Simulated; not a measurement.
# A BeTe/ZnS heterostructure: alignment and tunnelling

Is the second crystal in BeTe/ZnS a barrier for electrons, for holes, or both? The lead is BeTe zinc blende(001) and the layer set into it ZnS zinc blende(001), on a common net of side 3.854 Å (-3.7 % and +0.0 % against typed lattice constants near PBE's). Layer spacings come from each crystal relaxed along the normal on that net, and the joins take bond lengths estimated from both crystals. The first steps treat the bulk crystals alone. LDA has lattice constants of its own, so the true strain differs.

Main program and level: unnamed code; LDA DFT, plane waves, PAW files, in the first sound run; inputs show where later runs differ.

## (1) Set-up

The structure is tetragonal, space group I-4m2 (No. 119). Conventional cell: a = 3.854 Å, b = 3.854 Å, c = 5.807 Å, α = 90.00°, β = 90.00°, γ = 90.00°. Be has 4 Te at 2.41 Å nearest. Nearest to Te lie 4 Be at 2.41 Å. Farther neighbours and most contacts between anions are not listed.

## (2) Relaxing along the normal, strain -0.037, crystal BeTe zinc blende(001)

The crystal is held to the common net and relaxed along the normal.

input.yaml

```yaml
crystal:
  lattice:
    - [3.854, 0.0, 0.0]
    - [0.0, 3.854, 0.0]
    - [0.0, 0.0, 5.8067346514]
  atoms:
    - { symbol: Be, position: [0.0, 0.0, 0.0] }
    - { symbol: Te, position: [0.5, 0.0, 0.25] }
    - { symbol: Be, position: [0.5, 0.5, 0.5] }
    - { symbol: Te, position: [0.0, 0.5, 0.75] }
kpoints:
  mp_grid: { grid: [6, 6, 4] }
scf:
  occupations: { method: fixed }
  max_iter: 120
hamiltonian:
  xc: lda
output: {}
relax:
  f_tol: 0.01
  max_steps: 40
  cell: { fix: [a, b, angles] }
```

Launch:

```bash
$ dft run input.yaml --threads 4 --pin off --max-ram 10240MiB --backend cpu --events-out ev --progress --plain --runs-dir out
```

Numbers of over 12 decimals in the logs are rounded to 6 here.

Output:

```text
Engine: dft, aarch64-unknown-linux-gnu
Pseudopotentials: kind: paw
Pseudopotential: Be, paw, valence charge 2, recommended cutoff 420 eV (normal), Be.paw
Pseudopotential: Te, paw, valence charge 16, recommended cutoff 420 eV (normal), Te.paw
Functional definition: SPW92
  exchange = slater_x
  correlation = pw_c
Crystal: 4 atoms, lattice volume = 86.249 Å³
Basis set: ecut = 420 eV, 1723 PW (Γ)
Bands: 22, of which v1, the nominal top of the filled ones, is band 18 counted from 1 (17 counted from 0)
Symmetry: 16 space group operations
Space group: I-4m2 (ITA 119), of the structure as read, at distance tolerance 4.4e-5 Å
k-points: 30 of 144 (time reversal used)
Non-local potential: Be, projectors of the file, l = 0: 2, l = 1: 2, l = 2: 1
Non-local potential: Te, projectors of the file, l = 0: 2, l = 1: 2, l = 2: 2, l = 3: 2
PAW form: soft (Blöchl's): semilocal exchange-correlation on the pseudo side does not see the compensation charge
PAW frozen core: Be, regenerated for the run's functional, and the local potential with it (the file was generated under x = pbe(κ = 0.804, μ = 0.219515), c = pbe(β = 0.066725))
PAW frozen core: Te, regenerated for the run's functional, and the local potential with it (the file was generated under x = pbe(κ = 0.804, μ = 0.219515), c = pbe(β = 0.066725))
PAW one-centre angular grid: Be, 110 points (default); XC on 64 Gauss nodes
PAW one-centre angular grid: Te, 590 points (default); XC on 64 Gauss nodes
Initial density: superposition of atomic densities (neutral atoms: chi_scale 0, normalization atom), corrected by the library's trained network
Initial wavefunctions: pseudopotential atomic-orbital guess
Functional: x = slater, c = lda
SCF iter   1: F=—  HF=-13832.253919 eV  |F-HF|=—  |Δ(HF+E_count)|=         —  Δρ=4.94e-3  dr2=1.65e-2  ethr=1.77e-3  ⟨swp⟩=5.4  Hψ=2940  notcnv=0  defer=50
preconditioner: auto → Resta (q_TF=auto, 2.359 Å⁻¹)  ε∞=4.1  [insulator: Δε(μ)=1.569 eV  Ē_g=9.076 eV  n_scr=20 (ndim 8)  ℏωp=16.0 eV  f_vac=0.007  ε∞_Penn≈4.1]
SCF iter   2: F=—  HF=-13832.248711 eV  |F-HF|=—  |Δ(HF+E_count)|=   5.21e-3  Δρ=2.34e-3  dr2=2.44e-3  ethr=4.60e-5  ⟨swp⟩=2.0  Hψ=1030  notcnv=0  defer=60
SCF iter   3: F=—  HF=-13832.247865 eV  |F-HF|=—  |Δ(HF+E_count)|=   8.46e-4  Δρ=4.25e-4  dr2=1.92e-4  ethr=6.78e-6  ⟨swp⟩=2.0  Hψ=1259  notcnv=0  defer=60
SCF iter   4: F=—  HF=-13832.247802 eV  |F-HF|=—  |Δ(HF+E_count)|=   6.31e-5  Δρ=1.81e-4  dr2=2.78e-5  ethr=5.34e-7  ⟨swp⟩=3.0  Hψ=1247  notcnv=0  defer=41
SCF iter   5: F=—  HF=-13832.247795 eV  |F-HF|=—  |Δ(HF+E_count)|=   6.81e-6  Δρ=3.57e-5  dr2=1.99e-6  ethr=7.74e-8  ⟨swp⟩=2.0  Hψ=1200  notcnv=0  defer=6
SCF iter   6: F=-13832.247794 eV  HF=-13832.247794 eV  |F-HF|=1.95e-8  |Δ(HF+E_count)|=   5.68e-7  Δρ=6.21e-6  dr2=4.16e-8  ethr=2.78e-10  ⟨swp⟩=3.4  Hψ=2779  notcnv=0
SCF 1 converged in 6 iterations: F = -13832.247794 eV  dr2 = 4.16e-8
  greatest PAW one-centre occupation: 0.999 electrons in one spin orbital (limit 2), on the Te atom at site 3 (counted from 0), in its partial waves of l = 2
relax step   1: F+E_penalty+E_count = -13832.24779424 eV  Δ(F+E_penalty+E_count) = +0.000e0 eV  max|allowed force component| = 8.359e-17 eV/Å  Δτ_max = 0.0000 Å  P = -0.404 GPa  Ω = 86.249 Å³  fix = [a, b, alpha, beta, gamma]  reactions: a +1.110, b +1.110 GPa  (6 SCF iters, dr2 threshold 1.00e-7 eV, accepted)
Crystal: 4 atoms, lattice volume = 82.554 Å³
Basis set: ecut = 420 eV, 1619 PW (Γ)
Initial density: handed on by an earlier stage of this run
Initial wavefunctions: those handed on with the density
iter 1 solved again at ethr=5.56e-5 eV; its pass at ethr=3.10e-3 eV (dr2=2.00e-2 eV) is discarded
SCF iter   1: F=—  HF=-13832.277790 eV  |F-HF|=—  |Δ(HF+E_count)|=         —  Δρ=3.76e-3  dr2=2.08e-2  ethr=5.56e-5  ⟨swp⟩=1.6  Hψ=3341  notcnv=0  defer=56
preconditioner: auto → Resta (q_TF=auto, 2.376 Å⁻¹)  ε∞=4.1  [insulator: Δε(μ)=1.609 eV  Ē_g=9.257 eV  n_scr=20 (ndim 8)  ℏωp=16.3 eV  f_vac=0.002  ε∞_Penn≈4.1]
SCF iter   2: F=—  HF=-13832.272183 eV  |F-HF|=—  |Δ(HF+E_count)|=   5.61e-3  Δρ=1.88e-3  dr2=5.27e-3  ethr=5.56e-5  ⟨swp⟩=2.2  Hψ=843  notcnv=0  defer=60
SCF iter   3: F=—  HF=-13832.270454 eV  |F-HF|=—  |Δ(HF+E_count)|=   1.73e-3  Δρ=3.47e-4  dr2=1.42e-4  ethr=1.46e-5  ⟨swp⟩=2.4  Hψ=940  notcnv=0  defer=60
SCF iter   4: F=—  HF=-13832.270435 eV  |F-HF|=—  |Δ(HF+E_count)|=   1.87e-5  Δρ=1.08e-4  dr2=1.33e-5  ethr=3.94e-7  ⟨swp⟩=2.9  Hψ=1262  notcnv=0  defer=48
SCF iter   5: F=-13832.270435 eV  HF=-13832.270434 eV  |F-HF|=2.50e-7  |Δ(HF+E_count)|=   5.88e-7  Δρ=2.48e-5  dr2=3.66e-7  ethr=1.11e-9  ⟨swp⟩=3.5  Hψ=2803  notcnv=0
SCF 2 converged in 5 iterations: F = -13832.270435 eV  dr2 = 3.66e-7
relax step   2: F+E_penalty+E_count = -13832.27043468 eV  Δ(F+E_penalty+E_count) = -2.264e-2 eV  max|allowed force component| = 8.457e-17 eV/Å  Δτ_max = 0.0000 Å  P = +2.576 GPa  Ω = 82.554 Å³  energy of the carried Pulay correction = +7.203e-4 eV  fix = [a, b, alpha, beta, gamma]  reactions: a +3.048, b +3.048 GPa  (5 SCF iters, dr2 threshold 4.00e-7 eV, accepted)
Crystal: 4 atoms, lattice volume = 83.745 Å³
Basis set: ecut = 420 eV, 1643 PW (Γ)
iter 1 solved again at ethr=6.17e-6 eV; its pass at ethr=3.10e-3 eV (dr2=2.22e-3 eV) is discarded
SCF iter   1: F=—  HF=-13832.276782 eV  |F-HF|=—  |Δ(HF+E_count)|=         —  Δρ=1.23e-3  dr2=2.28e-3  ethr=6.17e-6  ⟨swp⟩=2.1  Hψ=3716  notcnv=0  defer=60
preconditioner: auto → Resta (q_TF=auto, 2.370 Å⁻¹)  ε∞=4.1  [insulator: Δε(μ)=1.585 eV  Ē_g=9.202 eV  n_scr=20 (ndim 8)  ℏωp=16.2 eV  f_vac=0.005  ε∞_Penn≈4.1]
SCF iter   2: F=—  HF=-13832.276174 eV  |F-HF|=—  |Δ(HF+E_count)|=   6.08e-4  Δρ=6.22e-4  dr2=5.91e-4  ethr=6.17e-6  ⟨swp⟩=2.1  Hψ=806  notcnv=0  defer=60
SCF iter   3: F=—  HF=-13832.275987 eV  |F-HF|=—  |Δ(HF+E_count)|=   1.87e-4  Δρ=1.07e-4  dr2=1.39e-5  ethr=1.64e-6  ⟨swp⟩=2.0  Hψ=890  notcnv=0  defer=56
SCF iter   4: F=—  HF=-13832.275981 eV  |F-HF|=—  |Δ(HF+E_count)|=   5.32e-6  Δρ=3.01e-5  dr2=9.83e-7  ethr=3.85e-8  ⟨swp⟩=2.7  Hψ=1240  notcnv=0  defer=8
SCF iter   5: F=-13832.275981 eV  HF=-13832.275981 eV  |F-HF|=2.16e-8  |Δ(HF+E_count)|=   6.11e-8  Δρ=6.65e-6  dr2=3.24e-8  ethr=1.11e-9  ⟨swp⟩=4.9  Hψ=2219  notcnv=0
SCF 3 converged in 5 iterations: F = -13832.275981 eV  dr2 = 3.24e-8
relax step   3: F+E_penalty+E_count = -13832.27598142 eV  Δ(F+E_penalty+E_count) = -5.547e-3 eV  max|allowed force component| = 3.697e-17 eV/Å  Δτ_max = 0.0000 Å  P = +1.545 GPa  Ω = 83.745 Å³  energy of the carried Pulay correction = +4.845e-4 eV  fix = [a, b, alpha, beta, gamma]  reactions: a +2.350, b +2.350 GPa  (5 SCF iters, dr2 threshold 4.00e-7 eV, accepted)
[...]
relax step   4: F+E_penalty+E_count = -13832.27600014 eV  Δ(F+E_penalty+E_count) = -1.872e-5 eV  max|allowed force component| = 5.139e-17 eV/Å  Δτ_max = 0.0000 Å  P = +1.583 GPa  Ω = 83.699 Å³  energy of the carried Pulay correction = +4.935e-4 eV  fix = [a, b, alpha, beta, gamma]  reactions: a +2.376, b +2.376 GPa  (4 SCF iters, dr2 threshold 1.08e-8 eV, accepted)
Initial wavefunctions: pseudopotential atomic-orbital guess (no wavefunctions were taken with the density)
iter 1 solved again at ethr=7.77e-7 eV; its pass at ethr=3.10e-3 eV (dr2=2.80e-4 eV) is discarded
SCF iter   1: F=—  HF=-13832.275541 eV  |F-HF|=—  |Δ(HF+E_count)|=         —  Δρ=3.39e-5  dr2=1.51e-7  ethr=7.77e-7  ⟨swp⟩=2.9  Hψ=4498  notcnv=0  defer=58
eigensolver tolerance schedule: the retry pair's looser diagonalisation over-reported the residual by 1845.57 of it (diagonalisation noise at 0.86 of the residual, at the tolerance the schedule requests for it); recorded, not acted on — ethr = c·dr2/N_el stays at c = 1.0e-1
SCF iter   2: F=—  HF=-13832.275541 eV  |F-HF|=—  |Δ(HF+E_count)|=   1.59e-7  Δρ=1.72e-5  dr2=4.03e-8  ethr=4.21e-10  ⟨swp⟩=2.6  Hψ=1245  notcnv=0  defer=47
SCF iter   3: F=—  HF=-13832.275541 eV  |F-HF|=—  |Δ(HF+E_count)|=   7.75e-9  Δρ=3.36e-6  dr2=2.00e-9  ethr=1.12e-10  ⟨swp⟩=2.9  Hψ=1313  notcnv=0  defer=45
SCF iter   4: F=—  HF=-13832.275541 eV  |F-HF|=—  |Δ(HF+E_count)|=  3.24e-10  Δρ=3.80e-7  dr2=6.62e-11  ethr=5.56e-12  ⟨swp⟩=1.0  Hψ=660  notcnv=0  defer=45
SCF iter   5: F=-13832.275541 eV  HF=-13832.275541 eV  |F-HF|=0.00e0  |Δ(HF+E_count)|=  1.09e-11  Δρ=3.87e-8  dr2=1.28e-12  ethr=1.00e-12  ⟨swp⟩=4.6  Hψ=2146  notcnv=0
SCF 5 converged in 5 iterations: F = -13832.275541 eV  dr2 = 1.28e-12
relax step   5: F+E_penalty+E_count = -13832.27554070 eV  Δ(F+E_penalty+E_count) = +4.594e-4 eV  max|allowed force component| = 4.971e-17 eV/Å  Δτ_max = 0.0000 Å  P = +1.581 GPa  Ω = 83.699 Å³  fix = [a, b, alpha, beta, gamma]  reactions: a +2.375, b +2.375 GPa  stress off target by 6.78e-3 GPa on what of the cell is left free  SCF on the basis re-selected at this cell (its energy is not comparable with the rows above)  (5 SCF iters)
basis re-selected at this cell: Δ(F+E_penalty+E_count) = +4.594e-4 eV, ΔP = -0.002 GPa vs the last step (what re-selecting the basis moved, of the pressure what is left beyond the Pulay correction that the steps carried, after the strain that the cell walked since its last selection, with what the two solves' SCF thresholds leave and, on support functions, any second-order correction that the steps lacked; it is no m [...]
SCF converged after 5 iterations
Free energy (F): -13832.275541 eV
Harris-Foulkes:  -13832.275541 eV  (|F-HF|=0.00e0)
Internal energy: -13832.275541 eV  (E = F + TS)
E sigma→0 (E₀):  -13832.275541 eV
Fermi energy:    8.112642 eV
--- Per-component energies (eV) ---
  E_band       = -517.825344
  E_kinetic    = 405.889069
  E_local      = -2643.842799  (includes V_loc(G=0)·N_el)
  E_nonlocal   = -598.343686
  E_hartree    = 1670.984062
  E_xc         = -287.318768
  E_vxc        = -252.089871  (∫ρ·V_xc dr)
  E_paw        = -9132.267035  (= ΣΔE_a)
  E_vpaw       = -771.405714  (= ΣTr[D̂ρ^β])
  E_aug_tail   = -0.000428  (compensation charges beyond the density's cutoff)
  E_ewald      = -3248.793852
  E_core_change = 1.417897  (= ΣΔE_core)
  E_smearing   = -0.000000  (= −TS)
  E_closure    = 0.000000  (closes the sum)
  Σ components = -13832.275541   (vs F -13832.275541, Δ=0.00e0)
--- Forces (eV/Å), atoms counted from 1 ---
  atom   1  Be    -0.00000000    -0.00000000     0.00000000
  atom   2  Te    -0.00000000    -0.00000000     0.00000000
  atom   3  Be    -0.00000000    -0.00000000     0.00000000
  atom   4  Te    -0.00000000    -0.00000000     0.00000000
  max |Σ_I F_I| component: 2.17e-16 eV/Å
--- Stress (GPa, compression-positive) ---
        2.374658       0.000000       0.000000
        0.000000       2.374658      -0.000000
        0.000000      -0.000000      -0.006775
  P = ⅓ Tr σ = 1.5808 GPa (15.808 kbar)
--- Relaxed structure (4 steps of the walk, 4 accepted, 1 SCFs on fresh bases) ---
  F+E_penalty+E_count = -13832.27554070 eV   max|allowed force component| = 4.971e-17 eV/Å   (the final SCF, on the basis selected at the relaxed cell)
  cell:  # Å, volume = 83.6991 Å³
    - [3.854, 0, 0]
    - [0, 3.854, 0]
    - [0, 0, 5.635044]
  atoms:
    - { symbol: Be, position: [0, 0, 0] }
    - { symbol: Te, position: [0.5, 0, 0.25] }
    - { symbol: Be, position: [0.5, 0.5, 0.5] }
    - { symbol: Te, position: [0, 0.5, 0.75] }
```

Wall time 4.6 s (4 threads of Arm Neoverse V2, shared host); peak memory 0.34 GiB; 15 s of CPU time.

Step by step:

```csv
step,energy less that of the first step (eV),largest force component (eV/Å),pressure (GPa),volume (Å³)
1,0.0000,0.0000,-0.40,86.25
2,-0.0226,0.0000,2.58,82.55
3,-0.0282,0.0000,1.54,83.75
4,-0.0282,0.0000,1.58,83.70
5*,-0.0277,0.0000,1.58,83.70
```

Relaxation steps marked * repeat the geometry before them on a plane-wave basis chosen anew for their cell, so energy and pressure can jump there.

Forces are held to the 16 operations that the run works with; a distortion that breaks them can't arise in this run.

| conventional cell, symmetrised | before | after | change |
| --- | --- | --- | --- |
| a (Å) | 3.854 | 3.854 | +0.0 % |
| b (Å) | 3.854 | 3.854 | +0.0 % |
| c (Å) | 5.807 | 5.635 | -3.0 % |
| volume (Å³/atom) | 21.56 | 20.92 | -3.0 % |

The relaxed structure:

```cif
data_structure
_symmetry_space_group_name_H-M 'P 1'
_symmetry_Int_Tables_number 1
_cell_length_a 3.8540
_cell_length_b 3.8540
_cell_length_c 5.6350
_cell_angle_alpha 90.000
_cell_angle_beta 90.000
_cell_angle_gamma 90.000
_cell_volume 83.70
loop_
_atom_site_label
_atom_site_type_symbol
_atom_site_fract_x
_atom_site_fract_y
_atom_site_fract_z
_atom_site_occupancy
Be1 Be 0.00000 0.00000 0.00000 1
Te2 Te 0.50000 0.00000 0.25000 1
Be3 Be 0.50000 0.50000 0.50000 1
Te4 Te 0.00000 0.50000 0.75000 1
```

Numbers from this step:

```
free energy  : -13832.2755 eV
Fermi energy : 8.113 eV
pressure     : 1.581 GPa
```

## (3) Band edges, strain -0.037, crystal BeTe zinc blende(001)

The band edges of this cell are searched, off the mesh as well.

Edit input.yaml of step 2 so:

```diff
@@ -4,3 +4,3 @@
     - [0.0, 3.854, 0.0]
-    - [0.0, 0.0, 5.8067346514]
+    - [0.0, 0.0, 5.6350439887]
   atoms:
@@ -12,2 +12,3 @@
   mp_grid: { grid: [6, 6, 4] }
+  band_path: { path: [VBM, CBM], npoints: 24 }
 scf:
@@ -17,6 +18,7 @@
   xc: lda
-output: {}
-relax:
-  f_tol: 0.01
-  max_steps: 40
-  cell: { fix: [a, b, angles] }
+output:
+  eigenvalues: true
+checkpoint:
+  write: BeTe.run
+  compress: false
+  write_wavefunctions: false
```

Output:

```text
[...]
Crystal: 4 atoms, lattice volume = 83.699 Å³
Basis set: ecut = 420 eV, 1643 PW (Γ)
Bands: 22, of which v1, the nominal top of the filled ones, is band 18 counted from 1 (17 counted from 0)
Symmetry: 16 space group operations
[...]
k-points: 30 of 144 (time reversal used)
[...]
SCF iter   1: F=—  HF=-13832.281201 eV  |F-HF|=—  |Δ(HF+E_count)|=         —  Δρ=4.94e-3  dr2=1.52e-2  ethr=1.77e-3  ⟨swp⟩=5.4  Hψ=2934  notcnv=0  defer=47
[...]
SCF iter   6: F=-13832.275541 eV  HF=-13832.275541 eV  |F-HF|=1.37e-8  |Δ(HF+E_count)|=   4.08e-7  Δρ=5.81e-6  dr2=3.41e-8  ethr=2.78e-10  ⟨swp⟩=4.4  Hψ=2826  notcnv=0
SCF 1 converged in 6 iterations: F = -13832.275541 eV  dr2 = 3.41e-8
[...]
NSCF: frozen V_eff on 40 k-points
[...]
SCF converged after 6 iterations
Free energy (F): -13832.275541 eV
[...]
Internal energy: -13832.275541 eV  (E = F + TS)
E sigma→0 (E₀):  -13832.275541 eV
Fermi energy:    8.112715 eV
[...]
--- Band table (eV; the first three rows and the last of 30) ---
  k-point 0: bands = [... 14 lower, 5.3284, 7.9100, 8.1127, 8.1127, 9.9465, 10.8328, 11.5942, 11.5942]
  k-point 1: bands = [... 14 lower, 5.5857, 6.7954, 7.3982, 7.3982, 10.1535, 11.2336, 11.2726, 12.6368]
  k-point 2: bands = [... 14 lower, 6.3260, 6.3260, 6.3260, 6.3260, 10.6556, 10.6556, 12.4537, 12.4537]
  k-point 29: bands = [... 14 lower, 3.9823, 3.9823, 4.5412, 4.5412, 13.0463, 13.0463, 13.2902, 13.2902]
```

Run time: 4.7 s. Hardware: 4 threads; peak memory 0.32 GiB.

The column dr2 measures how far the density is from self-consistency, as an energy; F and HF (Harris–Foulkes) agree once it is small.

Numbers from this step:

- gap on the k-mesh: 1.586 eV
- gap on path: 1.586 eV, by band count; negative where bands overlap
- edge places on path: 0, 1.153 1/A along the path

The electronic bands at the labelled points (eV, zero at the Fermi level (highest filled level under fixed occupations); v1 is the highest filled band, c1 the lowest empty one):

| point | v4 | v3 | v2 | v1 | c1 | c2 | c3 | c4 |
| --- | --- | --- | --- | --- | --- | --- | --- | --- |
| VBM | -2.78 | -0.20 | 0.00 | 0.00 | 1.83 | 2.72 | 3.48 | 3.48 |
| halfway | -3.60 | -3.03 | -2.01 | -1.93 | 2.36 | 4.32 | 5.26 | 5.51 |
| CBM | -3.06 | -3.06 | -2.99 | -2.99 | 1.59 | 1.59 | 2.44 | 2.44 |

The searched edges give 1.59 eV, as on the mesh.

[end of part 1 of 5]

[Logs are printed without paths, hosts, clocks, repeated set-up lines and the standing remarks that a program may print on its own settings, such as how far it seeks lower states.]

[Hosts, paths, dates, database ids (printed as entryN), source tags and the programs' standing remarks are cut or masked in the printed files.]
